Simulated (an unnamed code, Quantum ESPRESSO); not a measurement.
# Ba3Si (Pm-3m): faulty phonon inputs, part 2 of 2

Aim: a sound run on Ba3Si (Pm-3m), then inputs with one fault each.

Quantum ESPRESSO 7.5; DFT PBE, scalar-relativistic, plane waves, PseudoDojo norm-conserving pseudopotentials.

So far. Step 3 (Linear response at Γ): The acoustic modes at Γ come out as far as 0.4 cm⁻¹ from zero, where they should vanish, a small numerical error. The lowest optical mode is imaginary, 19i cm⁻¹, an instability at this level and on this k mesh.

The structure was built from a prototype and need not be the compound's stable phase.

### Step 5. Linear response at Γ: a cutoff far too low

The response is run on the faulty ground state of the step before.

It starts from a fresh copy of the ground state of step 4.

ph.in

```
phonons
 &inputph
    prefix='x',
    outdir='./tmp',
    fildyn='b.dyn',
    tr2_ph=1.0d-18,
    alpha_mix(1)=0.4,
    nmix_ph=8,
    niter_ph=50,
 /
0.000000000000 0.000000000000 0.000000000000
```

The run is started by

```sh
$ OMP_NUM_THREADS=1 mpirun -n 4 ph.x -nk 4 -in ph.in > ph.out
```

The log of the run:

```text
[banners, grids, parts of the stress and lines that vanish by symmetry left out]
[banner, memory and clock lines left out]
Program PHONON v.7.5

     ./tmp/x.save/

     IMPORTANT: XC functional enforced from input :
     Exchange-correlation= PBE
                           (   1   4   3   4   0   0   0)
     Any further DFT definition will be discarded
     Please, verify this is what you really want

     G-vector sticks info

     Check: negative core charge=   -0.000224
     Reading collected, re-writing distributed wavefunctions in ./tmp/

     Number and degeneracy of irreps per q-point
       N         xq(1)         xq(2)         xq(3)   N irreps
       1   0.000000000   0.000000000   0.000000000       4
        3   3   3   3

     Calculation of q =    0.0000000   0.0000000   0.0000000

Possibly too few bands at point    1   0.00000   0.00000   0.00000

Possibly too few bands at point    2   0.00000   0.00000   0.16667

     phonons

     bravais-lattice index     =            1
     lattice parameter (alat)  =      10.1726  a.u.
     unit-cell volume          =    1052.6879 (a.u.)^3
     number of atoms/cell      =            4
     number of atomic types    =            2
     kinetic-energy cut-off    =       6.0000  Ry
     charge density cut-off    =      24.0000  Ry
     convergence threshold     =      1.0E-18
     beta                      =       0.4000
     number of iterations used =            8
     Exchange-correlation= PBE
                           (   1   4   3   4   0   0   0)

     celldm(1)=   10.17263  celldm(2)=    0.00000  celldm(3)=    0.00000
     celldm(4)=    0.00000  celldm(5)=    0.00000  celldm(6)=    0.00000

     crystal axes: (cart. coord. in units of alat)
               a(1) = (  1.0000  0.0000  0.0000 )
               a(2) = (  0.0000  1.0000  0.0000 )
               a(3) = (  0.0000  0.0000  1.0000 )

     reciprocal axes: (cart. coord. in units 2 pi/alat)
               b(1) = (  1.0000  0.0000  0.0000 )
               b(2) = (  0.0000  1.0000  0.0000 )
               b(3) = (  0.0000  0.0000  1.0000 )

     Atoms inside the unit cell:

     Cartesian axes

     site n.  atom      mass           positions (alat units)
        1  Si     28.0850   tau(    1) = (    0.00000    0.00000    0.00000  )
        2  Ba    137.3270   tau(    2) = (    0.00000    0.50000    0.50000  )
        3  Ba    137.3270   tau(    3) = (    0.50000    0.00000    0.50000  )
        4  Ba    137.3270   tau(    4) = (    0.50000    0.50000    0.00000  )

     Computing dynamical matrix for
                    q = (   0.0000000   0.0000000   0.0000000 )

     49 Sym.Ops. (with q -> -q+G )

     G cutoff =   62.9097  (   2103 G-vectors)     FFT grid: ( 15, 15, 15)

     number of k points=    20  Marzari-Vanderbilt smearing, width (Ry)=  0.0200
                       cart. coord. in units 2pi/alat
        k(    1) = (   0.0000000   0.0000000   0.0000000), wk =   0.0092593
        k(    2) = (   0.0000000   0.0000000   0.1666667), wk =   0.0555556
        k(    3) = (   0.0000000   0.0000000   0.3333333), wk =   0.0555556
        [... further k-points left out ...]

     PseudoPot. # 1 for Si read from file:
     ./pseudo/Si.upf
     Pseudo is Norm-conserving + core correction, Zval =  4.0
     Using radial grid of 1510 points,  6 beta functions with:
                l(1) =   0
                l(2) =   0
                l(3) =   1
                l(4) =   1
                l(5) =   2
                l(6) =   2

     PseudoPot. # 2 for Ba read from file:
     ./pseudo/Ba.upf
     Pseudo is Norm-conserving + core correction, Zval = 10.0
     Using radial grid of 1950 points,  8 beta functions with:
                l(1) =   0
                l(2) =   0
                l(3) =   1
                l(4) =   1
                l(5) =   2
                l(6) =   2
                l(7) =   3
                l(8) =   3

     Mode symmetry, O_h (m-3m)  point group:

     Atomic displacements:
     There are    4 irreducible representations

     Representation     1      3 modes -  To be done

     Representation     2      3 modes -  To be done

     Representation     3      3 modes -  To be done

     Representation     4      3 modes -  To be done

     Alpha used in Ewald sum =   0.2000

     Representation #   1 modes #   1   2   3

     Self-consistent Calculation
      iter #   1   av.it.:   4.9
      thresh= 1.000E-02 alpha_mix =  0.400 |ddv_scf|^2 =  1.738E-05
      iter #   2   av.it.:   7.8
      thresh= 4.169E-04 alpha_mix =  0.400 |ddv_scf|^2 =  5.163E-07
      iter #   3   av.it.:   7.7
      thresh= 7.185E-05 alpha_mix =  0.400 |ddv_scf|^2 =  1.647E-08
      iter #   4   av.it.:   8.4
      thresh= 1.283E-05 alpha_mix =  0.400 |ddv_scf|^2 =  1.366E-09
      iter #   5   av.it.:   8.3
      thresh= 3.696E-06 alpha_mix =  0.400 |ddv_scf|^2 =  3.143E-11
      iter #   6   av.it.:   8.2
      thresh= 5.606E-07 alpha_mix =  0.400 |ddv_scf|^2 =  3.589E-12
      iter #   7   av.it.:   8.3
      thresh= 1.894E-07 alpha_mix =  0.400 |ddv_scf|^2 =  2.540E-13
      iter #   8   av.it.:   8.6
      thresh= 5.040E-08 alpha_mix =  0.400 |ddv_scf|^2 =  8.732E-15
      iter #   9   av.it.:   9.0
      thresh= 9.345E-09 alpha_mix =  0.400 |ddv_scf|^2 =  4.977E-17
      iter #  10   av.it.:   8.3
      thresh= 7.055E-10 alpha_mix =  0.400 |ddv_scf|^2 =  1.366E-17
      iter #  11   av.it.:   8.2
      thresh= 3.697E-10 alpha_mix =  0.400 |ddv_scf|^2 =  7.760E-20

     End of self-consistent calculation

     Convergence has been achieved

     Representation #   2 modes #   4   5   6

     Self-consistent Calculation
      iter #   1   av.it.:   4.5
      thresh= 1.000E-02 alpha_mix =  0.400 |ddv_scf|^2 =  5.037E-06
      iter #   2   av.it.:   7.6
      thresh= 2.244E-04 alpha_mix =  0.400 |ddv_scf|^2 =  2.044E-07
      iter #   3   av.it.:   7.7
      thresh= 4.521E-05 alpha_mix =  0.400 |ddv_scf|^2 =  1.889E-08
[...]
End of self-consistent calculation

     Convergence has been achieved

     Representation #   3 modes #   7   8   9

     Self-consistent Calculation
[...]
End of self-consistent calculation

     Convergence has been achieved

     Representation #   4 modes #  10  11  12

     Self-consistent Calculation
[...]
iter #   3   av.it.:   7.9
      thresh= 4.020E-05 alpha_mix =  0.400 |ddv_scf|^2 =  4.661E-09
      iter #   4   av.it.:   8.3
      thresh= 6.827E-06 alpha_mix =  0.400 |ddv_scf|^2 =  3.970E-11
      iter #   5   av.it.:   7.5
      thresh= 6.301E-07 alpha_mix =  0.400 |ddv_scf|^2 =  8.148E-12
      iter #   6   av.it.:   8.0
      thresh= 2.854E-07 alpha_mix =  0.400 |ddv_scf|^2 =  6.139E-14
      iter #   7   av.it.:   8.8
      thresh= 2.478E-08 alpha_mix =  0.400 |ddv_scf|^2 =  3.548E-16
      iter #   8   av.it.:   8.1
      thresh= 1.884E-09 alpha_mix =  0.400 |ddv_scf|^2 =  8.545E-17
      iter #   9   av.it.:   8.1
      thresh= 9.244E-10 alpha_mix =  0.400 |ddv_scf|^2 =  2.861E-19

     End of self-consistent calculation

     Convergence has been achieved

     Number of q in the star =    1
     List of q in the star:
          1   0.000000000   0.000000000   0.000000000

     Diagonalizing the dynamical matrix

     q = (    0.000000000   0.000000000   0.000000000 )

 **************************************************************************
     freq (    1) =      -1.607845 [THz] =     -53.631951 [cm-1]
     freq (    2) =      -1.607845 [THz] =     -53.631951 [cm-1]
     freq (    3) =      -1.607845 [THz] =     -53.631951 [cm-1]
     freq (    4) =       0.269976 [THz] =       9.005427 [cm-1]
     freq (    5) =       0.269976 [THz] =       9.005427 [cm-1]
     freq (    6) =       0.269976 [THz] =       9.005427 [cm-1]
     freq (    7) =       0.643924 [THz] =      21.478983 [cm-1]
     freq (    8) =       0.643924 [THz] =      21.478983 [cm-1]
     freq (    9) =       0.643924 [THz] =      21.478983 [cm-1]
     freq (   10) =       1.511254 [THz] =      50.410007 [cm-1]
     freq (   11) =       1.511254 [THz] =      50.410007 [cm-1]
     freq (   12) =       1.511254 [THz] =      50.410007 [cm-1]
 **************************************************************************

     Mode symmetry, O_h (m-3m)  point group:

     freq (   1-   3) =        -53.6  [cm-1]   --> T_1u G_15  G_4- I
     freq (   4-   6) =          9.0  [cm-1]   --> T_2u G_25  G_5-
     freq (   7-   9) =         21.5  [cm-1]   --> T_1u G_15  G_4- I
     freq (  10-  12) =         50.4  [cm-1]   --> T_1u G_15  G_4- I
```

The run ended normally, but on settings that are not sound.

The fault: a cutoff far too low; the modes run from -54 to 50 cm⁻¹, where the sound run has -19 to 94 cm⁻¹.

The basis can't describe the potentials; the cutoff belongs at or above the value recommended for the files.

### Step 6. Linear response at Γ: electron-phonon sums without their files

It starts from a fresh copy of the ground state of step 2.

Edit ph.in of step 5 so:

```diff
@@ -8,3 +8,3 @@
     nmix_ph=8,
-    niter_ph=50,
+    electron_phonon='interpolated',
  /
```

The log of the run:

```text
[banner, memory and clock lines left out]
Program PHONON v.7.5

     ./tmp/x.save/

     IMPORTANT: XC functional enforced from input :
     Exchange-correlation= PBE
                           (   1   4   3   4   0   0   0)
     Any further DFT definition will be discarded
     Please, verify this is what you really want

     G-vector sticks info

     Reading collected, re-writing distributed wavefunctions in ./tmp/

 %%%%%%%%%%%%%%%%%%%%%%%%%%%%%%%%%%%%%%%%%%%%%%%%%%%%%%%%%%%%%%%%%%%%%%%%%%%%%%
     Error in routine phq_readin (1):
     El-ph needs a DeltaVscf file
 %%%%%%%%%%%%%%%%%%%%%%%%%%%%%%%%%%%%%%%%%%%%%%%%%%%%%%%%%%%%%%%%%%%%%%%%%%%%%%

     stopping ...
```

The program refused the input: “Error in routine phq_readin (1)”.

The fault: electron-phonon sums without their files.

The sums need a metal and the stored change of the potential (fildvscf).

### Step 7. Summary of results

```yaml
a_cutoff_far_too_low_pw_x: ran to the end; the pressure is -36.11 GPa against 0 GPa in the sound run
a_cutoff_far_too_low_ph_x: ran to the end; the modes run from -54 to 50 cm⁻¹, where the sound run has -19 to 94 cm⁻¹
electron_phonon_sums_without_their_files_ph_x: refused: Error in routine phq_readin (1)
```

In words: An error message ends the chain for electron-phonon sums without their files. It runs on without an error for a cutoff far too low; there the results, not the exit status, have to be read.

[Host names and launcher messages were left out of these logs when they were recorded.]

[Logs are printed without paths, hosts, clocks, repeated set-up lines and the standing remarks that a program may print on its own settings, such as how far it seeks lower states.]

[Hosts, paths, dates, database ids (printed as entryN), source tags and the programs' standing remarks are cut or masked in the printed files.]
